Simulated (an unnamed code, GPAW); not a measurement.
## A Ti chain with one Pd atom in line: relaxation, then transmission at several levels

Aim: the conductance of a Ti chain with one Pd atom in line after relaxation, and whether geometry, basis or functional moves it most.

Main program and level: GPAW 26.7.0 and the unnamed code; unnamed-code plane waves; relaxation of the junction with the lead ends held; PAW set soft_1, in the first sound run; inputs show where later runs differ.

Most raw output is cut from this account.

## 1. Starting point

The cell holds 17 atoms: 16 Ti and 1 Pd. Its edges and angles: a = 9.000 Å, b = 9.000 Å, c = 39.181 Å, α = 90.0°, β = 90.0°, γ = 90.0°. Regions: left lead, 8 atoms (8 Ti); channel, 1 atom (1 Pd); right lead, 8 atoms (8 Ti). Vacuum lies along a and b. The structure is stacked along c, and the current runs across the ab planes.

## 2. Relaxation

Transmission follows bond lengths closely, so the atoms between the held lead ends are relaxed first, from a slightly shaken start that lets symmetry break.

Input file input.yaml:

```yaml
crystal:
  lattice:
    - [9.0, 0.0, 0.0]
    - [0.0, 9.0, 0.0]
    - [0.0, 0.0, 39.1812]
  atoms:
    - { symbol: Ti, position: [0.5, 0.5, 0.0293508111] }
    - { symbol: Ti, position: [0.5, 0.5, 0.0880524333] }
    - { symbol: Ti, position: [0.5, 0.5, 0.1467540555] }
    - { symbol: Ti, position: [0.5, 0.5, 0.2054556777] }
    - { symbol: Ti, position: [0.5, 0.5, 0.2641572999] }
    - { symbol: Ti, position: [0.5, 0.5, 0.3228589221] }
    - { symbol: Ti, position: [0.5036708748, 0.5011281043, 0.3811471026] }
    - { symbol: Ti, position: [0.4957991938, 0.4936845958, 0.4402764374] }
    - { symbol: Pd, position: [0.4972981097, 0.4970928135, 0.4998300439] }
    - { symbol: Ti, position: [0.4998271799, 0.4924107239, 0.5604461935] }
    - { symbol: Ti, position: [0.493243848, 0.506198747, 0.6188916379] }
    - { symbol: Ti, position: [0.5, 0.5, 0.6771410779] }
    - { symbol: Ti, position: [0.5, 0.5, 0.7358427001] }
    - { symbol: Ti, position: [0.5, 0.5, 0.7945443223] }
    - { symbol: Ti, position: [0.5, 0.5, 0.8532459445] }
    - { symbol: Ti, position: [0.5, 0.5, 0.9119475667] }
    - { symbol: Ti, position: [0.5, 0.5, 0.9706491889] }
kpoints:
  mp_grid: { grid: [1, 1, 2] }
hamiltonian:
  xc: pbe
  pseudopotentials: { kind: paw, paw: { folder: soft_1 } }
scf:
  occupations: { method: fermi_dirac, width: 0.1 }
relax:
  f_tol: 0.03
  max_steps: 80
  constraints: [{ sites: [0, 1, 2, 3, 4, 5, 11, 12, 13, 14, 15, 16] }]
```

On the command line:

```console
> dft run input.yaml --threads 4 --pin off --max-ram 8192MiB --backend cpu --events-out ev --progress --plain --runs-dir out
```

The job ended after 3.4 min (4 threads of Intel Xeon Platinum 8488C (Sapphire Rapids), shared host; peak memory 4.8 GiB).

The steps of the relaxation:

```
step  energy less that of the first step (eV)  largest force component (eV/Å)
   1                                   0.0000                          1.2536
   2                                  -0.1382                          1.1849
   3                                  -0.6810                          0.8404
   4                                  -0.5232                          3.8161
   5                                  -0.8355                          0.5934
   6                                  -0.9302                          0.4738
   7                                  -1.0723                          0.3992
   8                                  -1.2086                          0.3786
   9                                  -1.3058                          0.1914
  10                                  -1.3984                          0.2372
  11                                  -1.4518                          0.2243
  12                                  -1.4706                          0.0638
  13                                  -1.4769                          0.0706
  14                                  -1.4819                          0.1250
  15                                  -1.4845                          0.0985
  16                                  -1.4849                          0.0346
  17                                  -1.4851                          0.0144
```

Relaxation step 4 was tried and not accepted.

The atoms that moved most (Å):

```
atom      dx     dy      dz  length
 Pd9  -0.049  1.706   0.032   1.707
 Ti7  -0.035  0.095   0.718   0.726
Ti11   0.058  0.023  -0.719   0.721
 Ti8   0.028  0.352   0.293   0.459
Ti10  -0.010  0.308  -0.323   0.447
```

Final coordinates:

```cif
data_structure
_symmetry_space_group_name_H-M 'P 1'
_symmetry_Int_Tables_number 1
_cell_length_a 9.0000
_cell_length_b 9.0000
_cell_length_c 39.1812
_cell_angle_alpha 90.000
_cell_angle_beta 90.000
_cell_angle_gamma 90.000
_cell_volume 3173.68
loop_
_atom_site_label
_atom_site_type_symbol
_atom_site_fract_x
_atom_site_fract_y
_atom_site_fract_z
_atom_site_occupancy
Ti1 Ti 0.50000 0.50000 0.02935 1
Ti2 Ti 0.50000 0.50000 0.08805 1
Ti3 Ti 0.50000 0.50000 0.14675 1
Ti4 Ti 0.50000 0.50000 0.20546 1
Ti5 Ti 0.50000 0.50000 0.26416 1
Ti6 Ti 0.50000 0.50000 0.32286 1
Ti7 Ti 0.49975 0.51174 0.39948 1
Ti8 Ti 0.49893 0.53284 0.44774 1
Pd9 Pd 0.49181 0.68661 0.50066 1
Ti10 Ti 0.49867 0.52663 0.55219 1
Ti11 Ti 0.49972 0.50873 0.60055 1
Ti12 Ti 0.50000 0.50000 0.67714 1
Ti13 Ti 0.50000 0.50000 0.73584 1
Ti14 Ti 0.50000 0.50000 0.79454 1
Ti15 Ti 0.50000 0.50000 0.85325 1
Ti16 Ti 0.50000 0.50000 0.91195 1
Ti17 Ti 0.50000 0.50000 0.97065 1
```

This step gave:

```yaml
free_energy: -46910.4591 eV
smearing_term_ts: 1.840 eV
symmetry_operations: 1
```

The relaxation lowered the energy of the cell by 1.49 eV.

## 3. Plane waves, PBE

A plane-wave run comes first: its basis does not favour the atoms, so it serves as the reference for the orbital bases.

This step: unnamed-code plane waves; Landauer transmission by layers, zero bias; PAW set soft_1 (unnamed code).

Input file input.yaml:

```yaml
crystal:
  lattice:
    - [9.0, 0.0, 0.0]
    - [0.0, 9.0, 0.0]
    - [0.0, 0.0, 39.1812]
  atoms:
    - { symbol: Ti, position: [0.5, 0.5, 0.0293508111] }
    - { symbol: Ti, position: [0.5, 0.5, 0.0880524333] }
    - { symbol: Ti, position: [0.5, 0.5, 0.1467540555] }
    - { symbol: Ti, position: [0.5, 0.5, 0.2054556777] }
    - { symbol: Ti, position: [0.5, 0.5, 0.2641572999] }
    - { symbol: Ti, position: [0.5, 0.5, 0.3228589221] }
    - { symbol: Ti, position: [0.4997464361, 0.5117387956, 0.399483658] }
    - { symbol: Ti, position: [0.498934349, 0.5328441413, 0.447743143] }
    - { symbol: Pd, position: [0.4918140516, 0.6866088937, 0.5006583364] }
    - { symbol: Ti, position: [0.4986679418, 0.5266334532, 0.552190117] }
    - { symbol: Ti, position: [0.4997189246, 0.5087341685, 0.6005531133] }
    - { symbol: Ti, position: [0.5, 0.5, 0.6771410779] }
    - { symbol: Ti, position: [0.5, 0.5, 0.7358427001] }
    - { symbol: Ti, position: [0.5, 0.5, 0.7945443223] }
    - { symbol: Ti, position: [0.5, 0.5, 0.8532459445] }
    - { symbol: Ti, position: [0.5, 0.5, 0.9119475667] }
    - { symbol: Ti, position: [0.5, 0.5, 0.9706491889] }
kpoints:
  mp_grid: { grid: [1, 1, 2] }
hamiltonian:
  xc: pbe
  pseudopotentials: { kind: paw, paw: { folder: soft_1 } }
scf:
  occupations: { method: fermi_dirac, width: 0.1 }
output:
  transmission:
    leads: [[0, 1]]
    e_range: [-2, 2]
    de: 0.025
    kmesh: [1, 1]
    reduced_basis: true
  write_potential: true
  write_density: true
  volumetric_format: npy
```

It took 4 min on 4 threads; peak memory 4.9 GiB.

Numbers from this step:

| Property | Result |
| --- | --- |
| free energy | -46910.4595 eV |
| lead level | 0 eV from the Fermi level |
| transmission at the Fermi level (one spin) | 0.04185 |
| open channels of the lead at the Fermi level (one spin) | 6 |
| step of the potential along the lead | 12.6 meV |
| offset of the lead | 0 Å |
| filling of the lead less its bulk value, in size | 19.2 meV |
| conductance | 0.04770 G₀ |

One spin. Transmission, zone mean against energy, zero at the Fermi level:

```
energy (eV)  transmission, zone mean
     -2.000                    0.894
     -1.900                    0.370
     -1.800                    0.122
     -1.700                   0.0478
     -1.600                  0.00667
     -1.500                   0.0293
     -1.400                    0.503
     -1.300                    0.999
     -1.200                    0.878
     -1.100                    0.841
     -1.000                    0.934
     -0.950                     1.01
     -0.900                    0.868
     -0.800                     1.22
     -0.775                     1.44
     -0.700                     1.04
     -0.600                    0.687
     -0.500                    0.676
     -0.450                     1.01
     -0.400                    0.310
     -0.300                   0.0919
     -0.200                   0.0552
     -0.100                   0.0432
      0.000                   0.0419
      0.100                   0.0805
      0.200                     1.26
      0.225                     1.86
      0.300                     1.50
      0.400                    0.130
      0.500                   0.0465
      0.600                   0.0397
      0.700                   0.0401
      0.800                   0.0433
      0.900                   0.0487
      1.000                   0.0552
      1.100                   0.0605
      1.200                   0.0365
      1.300                    0.372
      1.400                    0.194
      1.500                   0.0711
      1.600                    0.631
      1.700                    0.541
      1.800                    0.267
      1.900                   0.0765
      2.000                    0.546
```

One spin. Table of open channels, zone mean by energy, zero at the Fermi level:

```
energy (eV)  open channels, zone mean
     -2.000                         1
     -1.900                         1
     -1.800                         1
     -1.700                         1
     -1.600                         1
     -1.500                         1
     -1.400                         1
     -1.300                         3
     -1.200                         3
     -1.100                         3
     -1.000                         3
     -0.900                         4
     -0.800                         4
     -0.700                         4
     -0.600                         4
     -0.500                         4
     -0.400                         4
     -0.300                         4
     -0.200                         4
     -0.100                         4
      0.000                         6
      0.100                         6
      0.200                         6
      0.300                         6
      0.400                         6
      0.500                         6
      0.600                         6
      0.700                         6
      0.800                         6
      0.900                         6
      1.000                         4
      1.100                         4
      1.200                         4
      1.300                         4
      1.400                         4
      1.500                         4
      1.600                         4
      1.700                         2
      1.800                         2
      1.900                         2
      2.000                         2
```

Crystal 0, spin -, k parallel (0, 0); distinct values, listed up to 1.5 1/Å. Im kz of the slowest decaying states against energy, zero at the Fermi level:

```
energy (eV)  decay 1 (Å⁻¹)  decay 2 (Å⁻¹)  decay 3 (Å⁻¹)  decay 4 (Å⁻¹)
     -2.000          0.424          0.424          0.480          0.911
     -1.800          0.360          0.360          0.427          0.870
     -1.600          0.279          0.279          0.367          0.826
     -1.400          0.157          0.157          0.297          0.778
     -1.200          0.209          0.726          0.737          0.899
     -1.000         0.0195          0.668          0.678          0.866
     -0.800          0.601          0.612          0.832           1.01
     -0.600          0.524          0.535          0.796          0.985
     -0.400          0.428          0.441          0.758          0.758
     -0.200          0.296          0.312          0.717          0.929
      0.000          0.672          0.900           1.05           1.18
      0.200          0.622          0.869           1.02           1.15
      0.400          0.565          0.565          0.838          0.991
      0.600          0.496          0.805          0.961           1.11
      0.800          0.398          0.398          0.771          0.931
      1.000          0.105          0.105          0.735          0.899
      1.200          0.266          0.266          0.698          0.866
      1.400          0.306          0.658          0.832           1.01
      1.600          0.325          0.615          0.796          0.982
      1.800          0.263          0.266          0.333          0.570
      2.000          0.333          0.375          0.377          0.520
```

Crystal 0, spin -, k parallel (0, 0). Table of Re kz of states that move upwards by energy, zero at the Fermi level:

```
energy (eV)  channel 1 (Å⁻¹)  channel 2 (Å⁻¹)  channel 3 (Å⁻¹)  channel 4 (Å⁻¹)  channel 5 (Å⁻¹)  channel 6 (Å⁻¹)
     -2.000            0.292                -                -                -                -                -
     -1.800            0.345                -                -                -                -                -
     -1.600            0.394                -                -                -                -                -
     -1.400            0.440                -                -                -                -                -
     -1.200            -1.19            -1.19            0.484                -                -                -
     -1.000            -1.07            -1.07            0.526                -                -                -
     -0.800           -0.984           -0.984            0.204            0.568                -                -
     -0.600           -0.910           -0.910            0.286            0.608                -                -
     -0.400           -0.843           -0.843            0.348            0.648                -                -
     -0.200           -0.780           -0.780            0.400            0.687                -                -
      0.000           -0.719           -0.719           0.0673            0.117            0.444            0.725
      0.200           -0.658           -0.658            0.336            0.348            0.484            0.763
      0.400           -0.594           -0.594            0.479            0.487            0.521            0.800
      0.600           -0.522           -0.522            0.556            0.598            0.603            0.836
      0.800           -0.430           -0.430            0.588            0.706            0.711            0.872
      1.000            0.619            0.813            0.817            0.908                -                -
      1.200            0.650            0.925            0.928            0.944                -                -
      1.400            0.679            0.979             1.05             1.06                -                -
      1.600            0.708             1.02             1.27             1.28                -                -
      1.800            0.736             1.05                -                -                -                -
      2.000            0.764             1.09                -                -                -                -
```

The electrostatic potential energy of an electron (with the applied field's), less the Fermi level, planar mean oscillates, so the rows of the table below give means over windows of 2.32 Å about each position, cut where the curve ends. Its first 14 maxima inside the range that stand out by 2 % of the span (Å: eV): 2.3: 3.06, 4.6: 3.07, 7.0: 3.07, 9.1: 3.05, 11.5: 3.17, 14.2: 3.33, 16.5: 3.03, 18.6: 3.21, 20.6: 3.16, 22.6: 3.03, 25.0: 3.33, 27.7: 3.17, 30.0: 3.05, 32.2: 3.07. Its first 14 minima: 1.2: 1.64, 3.5: 1.63, 5.8: 1.66, 8.0: 1.63, 10.3: 1.71, 12.6: 1.58, 15.7: 1.79, 17.6: 1.92, 19.6: 2.01, 21.6: 1.92, 23.5: 1.79, 26.6: 1.58, 28.9: 1.71, 31.2: 1.63.

Table of electrostatic potential energy of an electron (with the applied field's), less the Fermi level, planar mean by z; means over each step:

```
z (Å)  electrostatic potential energy of an electron (with the applied field's), less the Fermi level, planar mean (eV)
 1.16                                                                                                              2.35
 3.48                                                                                                              2.34
 5.80                                                                                                              2.36
 8.12                                                                                                              2.34
10.44                                                                                                              2.42
12.76                                                                                                              2.34
15.08                                                                                                              2.56
17.40                                                                                                              2.52
19.72                                                                                                              2.66
22.04                                                                                                              2.44
24.36                                                                                                              2.65
26.68                                                                                                              2.34
29.00                                                                                                              2.40
31.32                                                                                                              2.34
33.64                                                                                                              2.36
35.96                                                                                                              2.34
38.28                                                                                                              2.21
```

The valence density, planar mean oscillates, so the rows of the table below give means over windows of 2.32 Å about each position, cut where the curve ends. Its first 14 maxima inside the range that stand out by 2 % of the span (Å: e/Å³): 1.2: 0.135, 3.5: 0.135, 5.8: 0.134, 8.0: 0.133, 10.3: 0.134, 12.6: 0.135, 15.7: 0.134, 17.6: 0.135, 19.6: 0.219, 21.6: 0.135, 23.5: 0.134, 26.6: 0.134, 28.9: 0.134, 31.2: 0.133. Its first 14 minima: 2.3: 0.0206, 4.6: 0.0206, 7.0: 0.0208, 9.1: 0.0205, 11.5: 0.0216, 14.2: 0.0107, 16.5: 0.0341, 18.4: 0.0232, 20.8: 0.0247, 22.6: 0.0340, 25.0: 0.0107, 27.7: 0.0216, 30.0: 0.0205, 32.2: 0.0208.

Valence density, planar mean against z; means over each step:

z (Å), valence density, planar mean (e/Å³) and a bar from the least value:
```
     1.16      0.064 ########
     3.48      0.064 ########
     5.80      0.064 ########
     8.12      0.064 ########
    10.44      0.064 ########
    12.76      0.062 ######
    15.08      0.059 ####
    17.40      0.069 ###########
    19.72      0.100 ##############################
    22.04      0.075 ###############
    24.36      0.051 
    26.68      0.063 #######
    29.00      0.064 ########
    31.32      0.064 ########
    33.64      0.064 ########
    35.96      0.064 ########
    38.28      0.073 #############
```

The largest of the program's own error estimates on the conductance is 17 %. T at the Fermi level is 0.0419 of 6 open channels a spin.

(Continued in part 2 of 3.)

[Logs are printed without paths, hosts, clocks, repeated set-up lines and the standing remarks that a program may print on its own settings, such as how far it seeks lower states.]

[Hosts, paths, dates, database ids (printed as entryN), source tags and the programs' standing remarks are cut or masked in the printed files.]
